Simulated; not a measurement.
# Ba chain started as a zigzag: period, moment and channels by functional

How many channels does the Ba chain started as a zigzag carry, and how sure is the answer?

Main program and level: unnamed code; DFT PBE, plane waves, PAW; relaxation of a chain's period, in the first sound run; inputs show where later runs differ.

In doubt: warnings of the run leave room for a lower electronic state, so energies may not be the lowest and differences between runs may mislead.

## (1) Starting point

The cell holds 2 atoms: 2 Ba. Cell: a = 13.500 Å, b = 12.000 Å, c = 7.214 Å, α = 90.0°, β = 90.0°, γ = 90.0°. Vacuum lies along a and b. The structure's axis is c.

## (2) Relaxing the period, level PBE, cutoff 420 eV

Band widths follow the bond lengths, so the chain is relaxed first. The atoms and the third cell vector are free; the box across stays fixed as vacuum. Moments are seeded so that a magnetic state can form if it lies lower. A Fermi-Dirac smearing is set since the result may be a metal. The pressure printed is a third of the stress's trace over the whole box, vacuum included; only the stress along the axis is relaxed.

input.yaml reads:

```yaml
crystal:
  lattice:
    - [13.5, 0.0, 0.0]
    - [0.0, 12.0, 0.0]
    - [0.0, 0.0, 7.2136818337]
  atoms:
    - { symbol: Ba, position: [0.428970691, 0.5, 0.0], spin: 0.5 }
    - { symbol: Ba, position: [0.571029309, 0.5, 0.5], spin: 0.5 }
magnetization:
  spin_polarized: true
kpoints:
  mp_grid: { grid: [1, 1, 12] }
scf:
  occupations: { method: fermi_dirac, width: 0.05 }
hamiltonian:
  xc: pbe
relax:
  cell: { fix: [a, b, alpha, beta, gamma] }
  max_steps: 60
```

Run with:

```console
$ dft run input.yaml --threads 4 --pin off --max-ram 16384MiB --backend cpu --events-out ev --progress --plain --runs-dir out
```

Numbers of over 12 decimals in the logs are rounded to 6 here.

The log of the run:

```text
Engine: dft, aarch64-unknown-linux-gnu
Pseudopotentials: kind: paw
Pseudopotential: Ba, paw, valence charge 10, recommended cutoff 420 eV (normal), Ba.paw
Functional definition: PBE
  parameter kappa = 0.804
  parameter beta = 0.066725
  exchange = pbe_x(kappa = kappa, mu = beta*pi^2/3)
  correlation = pbe_c(beta = beta)
Crystal: 2 atoms, lattice volume = 1168.616 Å³
Basis set: ecut = 420 eV, 22853 PW (Γ), exchange–correlation on 192×162×100 points (8 copies of the dense FFT grid, shifted against one another)
Bands: 15, of which v1, the nominal top of the filled ones, is band 10 counted from 1 (9 counted from 0)
Symmetry: 8 space group operations
Space group: Pmma (ITA 51), of the structure as read, at distance tolerance 1.1e-4 Å
Magnetic group: BNS 51.289 (UNI 387), of the structure as read, at distance tolerance 1.1e-4 Å
k-points: 7 of 12
Non-local potential: Ba, projectors of the file, l = 0: 3, l = 1: 2, l = 2: 2, l = 3: 2
PAW form: soft (Blöchl's): semilocal exchange-correlation on the pseudo side does not see the compensation charge
PAW one-centre angular grid: Ba, 194 points (default); XC on 64 Gauss nodes
Initial density: superposition of atomic densities (neutral atoms: chi_scale 0, normalization atom)
Starting moments: Σ|m| = 1 μB on 2 of 2 sites
Initial wavefunctions: pseudopotential atomic-orbital guess
Functional: x = pbe(κ = 0.804, μ = 0.219515), c = pbe(β = 0.066725)
SCF iter   1: F=—  HF=-11896.519030 eV  |F-HF|=—  |Δ(HF+E_count)|=         —  Δρ=4.22e-3 (↑3.78e-3 ↓4.22e-3)  dr2=2.57e0  dr2_m=5.45e-2  M=0.544 μB ∫|m|=0.544 μB  β_m=0.30  ethr=3.10e-3  ⟨swp⟩=11.6  Hψ=2053  notcnv=0
preconditioner: auto → LDOS  [metal: Δε(μ)=0.014 eV  Ē_g=1.201 eV  σ=0.050 eV  W_gap=0.07  n_scr=54 (ndim 8)  ℏωp=2.2 eV  f_vac=0.648  D(μ)=8.64/eV (n_scr^D=38)]
spin=Collinear: LDOS preconditioning applied to the charge; magnetization (m = ρ↑ − ρ↓) channel mixes plain (no charge-response kernel on spin).
SCF iter   2: F=—  HF=-11896.309444 eV  |F-HF|=—  |Δ(HF+E_count)|=   2.10e-1  Δρ=3.08e-3 (↑2.86e-3 ↓3.08e-3)  dr2=1.60e0  dr2_m=2.68e-2  M=0.617 μB ∫|m|=0.617 μB  β_m=0.30  ethr=3.10e-3  ⟨swp⟩=1.2  Hψ=325  notcnv=0
SCF iter   3: F=—  HF=-11895.979324 eV  |F-HF|=—  |Δ(HF+E_count)|=   3.30e-1  Δρ=1.60e-3 (↑1.60e-3 ↓1.51e-3)  dr2=6.54e-2  dr2_m=1.35e-2  M=0.804 μB ∫|m|=0.804 μB  β_m=0.30  ethr=3.10e-3  ⟨swp⟩=4.6  Hψ=530  notcnv=0
SCF iter   4: F=—  HF=-11896.007070 eV  |F-HF|=—  |Δ(HF+E_count)|=   2.77e-2  Δρ=1.01e-3 (↑1.01e-3 ↓8.96e-4)  dr2=4.39e-2  dr2_m=7.11e-3  M=0.886 μB ∫|m|=0.886 μB  β_m=0.30  ethr=3.27e-4  ⟨swp⟩=3.7  Hψ=450  notcnv=0
SCF iter   5: F=—  HF=-11896.020702 eV  |F-HF|=—  |Δ(HF+E_count)|=   1.36e-2  Δρ=7.11e-4 (↑7.11e-4 ↓6.62e-4)  dr2=6.53e-3  dr2_m=4.18e-3  M=0.983 μB ∫|m|=0.984 μB  β_m=1.00  ethr=2.20e-4  ⟨swp⟩=3.0  Hψ=341  notcnv=0
SCF iter   6: F=—  HF=-11896.049940 eV  |F-HF|=—  |Δ(HF+E_count)|=   2.92e-2  Δρ=4.76e-4 (↑4.76e-4 ↓3.25e-4)  dr2=4.89e-3  dr2_m=1.41e-3  M=1.220 μB ∫|m|=1.226 μB  β_m=1.00  ethr=3.26e-5  ⟨swp⟩=2.9  Hψ=473  notcnv=0
SCF iter   7: F=—  HF=-11896.064430 eV  |F-HF|=—  |Δ(HF+E_count)|=   1.45e-2  Δρ=3.93e-4 (↑3.93e-4 ↓2.40e-4)  dr2=5.70e-3  dr2_m=6.81e-4  M=1.344 μB ∫|m|=1.363 μB  β_m=1.00  ethr=2.45e-5  ⟨swp⟩=3.1  Hψ=417  notcnv=0
SCF iter   8: F=—  HF=-11896.069745 eV  |F-HF|=—  |Δ(HF+E_count)|=   5.32e-3  Δρ=3.42e-4 (↑3.42e-4 ↓2.05e-4)  dr2=6.84e-3  dr2_m=3.23e-4  M=1.394 μB ∫|m|=1.430 μB  β_m=1.00  ethr=2.45e-5  ⟨swp⟩=2.0  Hψ=277  notcnv=0
SCF iter   9: F=—  HF=-11896.071163 eV  |F-HF|=—  |Δ(HF+E_count)|=   1.42e-3  Δρ=4.00e-4 (↑4.00e-4 ↓2.57e-4)  dr2=1.14e-2  dr2_m=2.18e-4  M=1.409 μB ∫|m|=1.461 μB  β_m=0.30  ethr=2.45e-5  ⟨swp⟩=2.0  Hψ=236  notcnv=0
Mixer restart at iter 9: flushing history
spin-set hold released at iteration 9 (site moments contracting): the magnetisation degrees of freedom join the quasi-Newton model from the next iteration; the mixer history was flushed
SCF iter  10: F=—  HF=-11896.072138 eV  |F-HF|=—  |Δ(HF+E_count)|=   9.74e-4  Δρ=3.34e-4 (↑3.34e-4 ↓2.15e-4)  dr2=8.37e-3  dr2_m=1.56e-4  M=1.414 μB ∫|m|=1.471 μB  β_m=0.41  ethr=2.45e-5  ⟨swp⟩=1.1  Hψ=220  notcnv=0
SCF iter  11: F=—  HF=-11896.073948 eV  |F-HF|=—  |Δ(HF+E_count)|=   1.81e-3  Δρ=1.26e-4 (↑1.26e-4 ↓9.51e-5)  dr2=1.46e-3  dr2_m=2.93e-5  M=1.424 μB ∫|m|=1.503 μB  β_m=0.65  ethr=2.45e-5  ⟨swp⟩=2.0  Hψ=276  notcnv=0
SCF iter  12: F=—  HF=-11896.074424 eV  |F-HF|=—  |Δ(HF+E_count)|=   4.76e-4  Δρ=3.34e-5 (↑3.34e-5 ↓2.73e-5)  dr2=2.32e-5  dr2_m=6.83e-6  M=1.425 μB ∫|m|=1.524 μB  β_m=0.82  ethr=7.31e-6  ⟨swp⟩=3.0  Hψ=406  notcnv=0
SCF iter  13: F=—  HF=-11896.074559 eV  |F-HF|=—  |Δ(HF+E_count)|=   1.35e-4  Δρ=1.76e-5 (↑1.76e-5 ↓1.24e-5)  dr2=6.19e-6  dr2_m=1.83e-6  M=1.422 μB ∫|m|=1.524 μB  β_m=0.91  ethr=1.16e-7  ⟨swp⟩=3.6  Hψ=475  notcnv=0
SCF iter  14: F=—  HF=-11896.074594 eV  |F-HF|=—  |Δ(HF+E_count)|=   3.49e-5  Δρ=7.08e-6 (↑7.08e-6 ↓5.86e-6)  dr2=2.32e-6  dr2_m=2.84e-7  M=1.421 μB ∫|m|=1.528 μB  β_m=0.96  ethr=3.10e-8  ⟨swp⟩=3.1  Hψ=424  notcnv=0
SCF iter  15: F=—  HF=-11896.074600 eV  |F-HF|=—  |Δ(HF+E_count)|=   5.80e-6  Δρ=3.64e-6 (↑3.64e-6 ↓2.63e-6)  dr2=3.88e-7  dr2_m=6.15e-8  M=1.420 μB ∫|m|=1.531 μB  β_m=0.98  ethr=1.16e-8  ⟨swp⟩=3.1  Hψ=422  notcnv=0
SCF iter  16: F=—  HF=-11896.074602 eV  |F-HF|=—  |Δ(HF+E_count)|=   1.74e-6  Δρ=1.85e-6 (↑1.85e-6 ↓8.23e-7)  dr2=1.16e-7  dr2_m=1.36e-8  M=1.420 μB ∫|m|=1.532 μB  β_m=0.99  ethr=1.94e-9  ⟨swp⟩=3.1  Hψ=443  notcnv=0
SCF iter  17: F=—  HF=-11896.074602 eV  |F-HF|=—  |Δ(HF+E_count)|=   1.88e-7  Δρ=6.95e-7 (↑6.95e-7 ↓6.84e-7)  dr2=1.12e-8  dr2_m=4.02e-9  M=1.420 μB ∫|m|=1.532 μB  β_m=0.99  ethr=5.00e-10  ⟨swp⟩=5.9  Hψ=743  notcnv=0
SCF iter  18: F=—  HF=-11896.074602 eV  |F-HF|=—  |Δ(HF+E_count)|=   4.08e-8  Δρ=3.80e-7 (↑3.25e-7 ↓3.80e-7)  dr2=2.01e-9  dr2_m=1.11e-9  M=1.419 μB ∫|m|=1.532 μB  β_m=1.00  ethr=5.58e-11  ⟨swp⟩=5.1  Hψ=623  notcnv=0
SCF iter  19: F=-11896.074602 eV  HF=-11896.074602 eV  |F-HF|=9.32e-9  |Δ(HF+E_count)|=   1.29e-8  Δρ=8.73e-8 (↑8.60e-8 ↓8.73e-8)  dr2=2.00e-10  dr2_m=6.42e-11  M=1.419 μB ∫|m|=1.532 μB  ethr=1.01e-11  ⟨swp⟩=4.6  Hψ=602  notcnv=0
SCF 1 converged in 19 iterations: F = -11896.074602 eV  dr2 = 2.00e-10
  greatest PAW one-centre occupation: 0.960 electrons in one spin orbital (limit 2), on the Ba atom at site 1 (counted from 0), in its partial waves of l = 0
[...]
relax step  12: F+E_penalty+E_count = -11896.92716774 eV  Δ(F+E_penalty+E_count) = +1.821e-2 eV  max|allowed force component| = 2.296e-1 eV/Å  Δτ_max = 0.0952 Å  P = +0.130 GPa  Ω = 695.943 Å³  energy of the carried Pulay correction = +4.078e-4 eV  fix = [a, b, alpha, beta, gamma]  (30 SCF iters, rejected (line search))
relax step  13: F+E_penalty+E_count = -11896.96223168 eV  Δ(F+E_penalty+E_count) = -1.685e-2 eV  max|allowed force component| = 4.930e-2 eV/Å  Δτ_max = 0.0089 Å  P = -0.015 GPa  Ω = 725.146 Å³  energy of the carried Pulay correction = +3.767e-4 eV  fix = [a, b, alpha, beta, gamma]  reactions: a -0.000, b -0.009 GPa  (23 SCF iters, accepted)
relax step  14: F+E_penalty+E_count = -11896.96534502 eV  Δ(F+E_penalty+E_count) = -3.113e-3 eV  max|allowed force component| = 4.125e-2 eV/Å  Δτ_max = 0.0605 Å  P = -0.022 GPa  Ω = 717.503 Å³  energy of the carried Pulay correction = +3.847e-4 eV  fix = [a, b, alpha, beta, gamma]  reactions: a -0.006, b -0.001 GPa  (45 SCF iters, accepted)
relax step  15: F+E_penalty+E_count = -11896.96837095 eV  Δ(F+E_penalty+E_count) = -3.026e-3 eV  max|allowed force component| = 3.819e-2 eV/Å  Δτ_max = 0.0503 Å  P = +0.018 GPa  Ω = 704.854 Å³  energy of the carried Pulay correction = +3.982e-4 eV  fix = [a, b, alpha, beta, gamma]  reactions: a +0.052, b +0.000 GPa  (13 SCF iters, accepted)
relax step  16: F+E_penalty+E_count = -11896.96909841 eV  Δ(F+E_penalty+E_count) = -7.275e-4 eV  max|allowed force component| = 8.097e-3 eV/Å  Δτ_max = 0.0249 Å  P = +0.006 GPa  Ω = 705.007 Å³  energy of the carried Pulay correction = +3.980e-4 eV  fix = [a, b, alpha, beta, gamma]  reactions: a +0.017, b +0.000 GPa  (10 SCF iters, accepted)
Basis set: ecut = 420 eV, 13791 PW (Γ), exchange–correlation on 192×162×60 points (8 copies of the dense FFT grid, shifted against one another)
Initial wavefunctions: pseudopotential atomic-orbital guess (no wavefunctions were taken with the density)
iter 1 solved again at ethr=2.23e-5 eV; its pass at ethr=3.10e-3 eV (dr2=4.46e-3 eV) is discarded
SCF iter   1: F=—  HF=-11896.968852 eV  |F-HF|=—  |Δ(HF+E_count)|=         —  Δρ=1.17e-5 (↑1.03e-5 ↓1.17e-5)  dr2=4.33e-7  dr2_m=1.24e-8  M=-1.518 μB ∫|m|=1.528 μB  β_m=0.30  ethr=2.23e-5  ⟨swp⟩=2.7  Hψ=2233  notcnv=0
eigensolver tolerance schedule: the retry pair's looser diagonalisation over-reported the residual by 10292.13 of it (diagonalisation noise at an unbounded share of the residual, at the tolerance the schedule requests for it); recorded, not acted on — ethr = c·dr2/N_el stays at c = 1.0e-1
preconditioner: auto → LDOS  [metal: Δε(μ)=0.050 eV  Ē_g=1.343 eV  σ=0.050 eV  W_gap=0.24  n_scr=32 (ndim 8)  ℏωp=2.8 eV  f_vac=0.611  D(μ)=5.60/eV (n_scr^D=20)]
spin=Collinear: LDOS preconditioning applied to the charge; magnetization (m = ρ↑ − ρ↓) channel mixes plain (no charge-response kernel on spin).
SCF iter   2: F=—  HF=-11896.968893 eV  |F-HF|=—  |Δ(HF+E_count)|=   4.09e-5  Δρ=8.14e-6 (↑7.32e-6 ↓8.14e-6)  dr2=1.94e-7  dr2_m=3.61e-9  M=-1.518 μB ∫|m|=1.528 μB  β_m=0.45  ethr=2.16e-9  ⟨swp⟩=4.1  Hψ=530  notcnv=0
SCF iter   3: F=—  HF=-11896.968894 eV  |F-HF|=—  |Δ(HF+E_count)|=   1.30e-6  Δρ=4.59e-6 (↑4.12e-6 ↓4.59e-6)  dr2=5.21e-8  dr2_m=1.21e-9  M=-1.518 μB ∫|m|=1.528 μB  β_m=0.70  ethr=9.72e-10  ⟨swp⟩=2.7  Hψ=348  notcnv=0
SCF iter   4: F=—  HF=-11896.968895 eV  |F-HF|=—  |Δ(HF+E_count)|=   5.83e-7  Δρ=1.50e-6 (↑1.33e-6 ↓1.50e-6)  dr2=8.37e-9  dr2_m=1.47e-10  M=-1.518 μB ∫|m|=1.528 μB  β_m=0.77  ethr=2.61e-10  ⟨swp⟩=2.4  Hψ=366  notcnv=0
SCF iter   5: F=—  HF=-11896.968895 eV  |F-HF|=—  |Δ(HF+E_count)|=   6.65e-8  Δρ=4.10e-7 (↑3.00e-7 ↓4.10e-7)  dr2=3.63e-9  dr2_m=7.84e-11  M=-1.518 μB ∫|m|=1.528 μB  β_m=0.61  ethr=4.18e-11  ⟨swp⟩=2.4  Hψ=366  notcnv=0
SCF iter   6: F=—  HF=-11896.968895 eV  |F-HF|=—  |Δ(HF+E_count)|=   2.44e-9  Δρ=2.08e-7 (↑1.11e-7 ↓2.08e-7)  dr2=1.38e-9  dr2_m=4.74e-11  M=-1.518 μB ∫|m|=1.528 μB  β_m=0.73  ethr=1.82e-11  ⟨swp⟩=2.0  Hψ=265  notcnv=0
SCF iter   7: F=—  HF=-11896.968895 eV  |F-HF|=—  |Δ(HF+E_count)|=   2.49e-9  Δρ=7.91e-8 (↑3.97e-8 ↓7.91e-8)  dr2=1.82e-10  dr2_m=7.80e-12  M=-1.518 μB ∫|m|=1.528 μB  β_m=0.86  ethr=6.91e-12  ⟨swp⟩=2.4  Hψ=295  notcnv=0
SCF iter   8: F=-11896.968895 eV  HF=-11896.968895 eV  |F-HF|=3.64e-12  |Δ(HF+E_count)|=  8.19e-11  Δρ=7.48e-9 (↑5.61e-9 ↓7.48e-9)  dr2=1.92e-12  dr2_m=8.10e-14  M=-1.518 μB ∫|m|=1.528 μB  ethr=1.00e-12  ⟨swp⟩=4.9  Hψ=1087  notcnv=0
SCF 17 converged in 8 iterations: F = -11896.968895 eV  dr2 = 1.92e-12
relax step  17: F+E_penalty+E_count = -11896.96889507 eV  Δ(F+E_penalty+E_count) = +2.033e-4 eV  max|allowed force component| = 8.130e-3 eV/Å  Δτ_max = 0.0000 Å  P = +0.006 GPa  Ω = 705.007 Å³  fix = [a, b, alpha, beta, gamma]  reactions: a +0.016, b +0.000 GPa  stress off target by 9.89e-5 GPa on what of the cell is left free  SCF on the basis re-selected at this cell (its energy is not comparable with the rows above)  (8 SCF iters)
basis re-selected at this cell: Δ(F+E_penalty+E_count) = +2.033e-4 eV, ΔP = -0.000 GPa vs the last step (what re-selecting the basis moved, of the pressure what is left beyond the Pulay correction that the steps carried, after the strain that the cell walked since its last selection, with what the two solves' SCF thresholds leave and, on support functions, any second-order correction that the steps lacked; it is no measure of the basis error at this ecutwfc). The dense FFT grid was sized anew with the basis: this SCF ran on 96×81×30 points, the steps before it on 96×81×50, so part of this shift can come from that change (see relax.cell in the input reference). [rest of the remark cut]
SCF converged after 8 iterations
Magnetization: -1.5181 μB (9.2410 up, 10.7590 down)
Absolute magnetization: 1.5293 μB (∫|ρ↑−ρ↓|, with the PAW one-centre terms)
Spin contamination: 0.0290 ħ² per cell (⟨S²⟩ above its minimum at these occupations)
Per-site moments (μB) at R_I (Å): [(-0.327726, 1.738686), (-0.327726, 1.738686)]
Free energy (F): -11896.968895 eV
Harris-Foulkes:  -11896.968895 eV  (|F-HF|=3.64e-12)
Internal energy: -11896.923762 eV  (E = F + TS)
E sigma→0 (E₀):  -11896.946329 eV
Entropy (-TS):   -0.045133 eV (-22.566 meV/atom)
Fermi energy:    -0.709882 eV
--- Per-component energies (eV) ---
  E_band       = -313.388148
  E_kinetic    = 331.355416
  E_local      = -2315.095771  (includes V_loc(G=0)·N_el)
  E_nonlocal   = 114.247924
  E_hartree    = 945.998381
  E_xc         = -330.958372
  E_vxc        = -264.369621  (∫ρ·V_xc dr)
  E_paw        = -10451.643949  (= ΣΔE_a)
  E_vpaw       = -71.522810  (= ΣTr[D̂ρ^β])
  E_aug_tail   = -0.000004  (compensation charges beyond the density's cutoff)
  E_ewald      = -190.827388
  E_smearing   = -0.045133  (= −TS)
  E_closure    = 0.000000  (closes the sum)
  Σ components = -11896.968895   (vs F -11896.968895, Δ=0.00e0)
--- Forces (eV/Å), atoms counted from 1 ---
  atom   1  Ba     0.00812992    -0.00000000    -0.00000000
  atom   2  Ba    -0.00812992     0.00000000     0.00000000
  max |Σ_I F_I| component: 0.00e0 eV/Å
--- Stress (GPa, compression-positive) ---
        0.016491      -0.000000      -0.000000
       -0.000000       0.000203       0.000000
       -0.000000       0.000000       0.000099
  P = ⅓ Tr σ = 0.0056 GPa (0.056 kbar)
--- Relaxed structure (16 steps of the walk, 15 accepted, 1 SCFs on fresh bases) ---
  F+E_penalty+E_count = -11896.96889507 eV   max|allowed force component| = 8.130e-3 eV/Å   (the final SCF, on the basis selected at the relaxed cell)
  cell:  # Å, volume = 705.0071 Å³
    - [13.5, 0.0, 0.0]
    - [0.0, 12.0, 0.0]
    - [0.0, 0.0, 4.351896]
  atoms:
    - { symbol: Ba, position: [0.366300, 0.500000, 0.0] }
    - { symbol: Ba, position: [0.633700, 0.500000, 0.500000] }
```

It took 4.1 min on 4 threads of Arm Neoverse V2, shared host; peak memory 1.5 GiB.

Relaxation path:

```csv
step,energy less that of the first step (eV),largest force component (eV/Å),pressure (GPa),volume (Å³)
1,0.0000,0.1744,0.02,1168.62
2,-0.0154,0.1586,0.02,1164.17
3,-0.0647,0.0978,-0.01,1155.56
4,-0.1025,0.0339,-0.05,1136.96
5,-0.1481,0.0807,-0.10,1093.36
6,-0.2376,0.0758,-0.12,1036.76
7,-0.3527,0.0625,-0.14,980.98
8,-0.4912,0.0576,-0.15,924.19
9,-0.6385,0.0694,-0.15,867.22
10,-0.7777,0.0157,-0.10,810.27
11,-0.8708,0.0431,-0.05,751.84
12,-0.8526,0.2296,0.13,695.94
13,-0.8876,0.0493,-0.02,725.15
14,-0.8907,0.0413,-0.02,717.50
15,-0.8938,0.0382,0.02,704.85
16,-0.8945,0.0081,0.01,705.01
17*,-0.8943,0.0081,0.01,705.01
```

Relaxation steps marked * repeat the geometry before them on a plane-wave basis chosen anew for their cell, so energy and pressure can jump there. Relaxation step 12 was tried and not accepted.

The run keeps the 8 symmetry operations that it works with, so distortions that break them were not tested.

| cell as run | before | after | change |
| --- | --- | --- | --- |
| c (Å) | 7.214 | 4.352 | -39.7 % |

The atoms that moved most (Å, along periodic axes as changes of fractional coordinates times the final cell, across vacuum about the mean position):

| atom | dx | dy | dz | length |
| --- | --- | --- | --- | --- |
| Ba1 | -0.846 | 0.000 | 0.000 | 0.846 |
| Ba2 | 0.846 | 0.000 | 0.000 | 0.846 |

The relaxed structure:

```cif
data_structure
_symmetry_space_group_name_H-M 'P 1'
_symmetry_Int_Tables_number 1
_cell_length_a 13.5000
_cell_length_b 12.0000
_cell_length_c 4.3519
_cell_angle_alpha 90.000
_cell_angle_beta 90.000
_cell_angle_gamma 90.000
_cell_volume 705.01
loop_
_atom_site_label
_atom_site_type_symbol
_atom_site_fract_x
_atom_site_fract_y
_atom_site_fract_z
_atom_site_occupancy
Ba1 Ba 0.36630 0.50000 0.00000 1
Ba2 Ba 0.63370 0.50000 0.50000 1
```

This step gave:

- energy at zero smearing: -11896.9463 eV
- total moment: -1.518 μB
- absolute moment: 1.529 μB
- cell length along the wire: 4.352 Å

Site moment by atom:

| atom | site moment (μB) |
| --- | --- |
| Ba1 | -0.328 |
| Ba2 | -0.328 |

The cell's length comes to 4.352 Å with an absolute moment of 1.53 μB a cell. That is -40 % against the start, more than a small adjustment.

The cell shrank by 39.7 % in its periodic edges. First to last step the energy falls by 0.894 eV, across changes of basis; the largest move, 0.85 Å, is that of Ba1 and 1 other atom alike.

(Part 1 of 3 ends here.)

[Logs are printed without paths, hosts, clocks, repeated set-up lines and the standing remarks that a program may print on its own settings, such as how far it seeks lower states.]

[Hosts, paths, dates, database ids (printed as entryN), source tags and the programs' standing remarks are cut or masked in the printed files.]
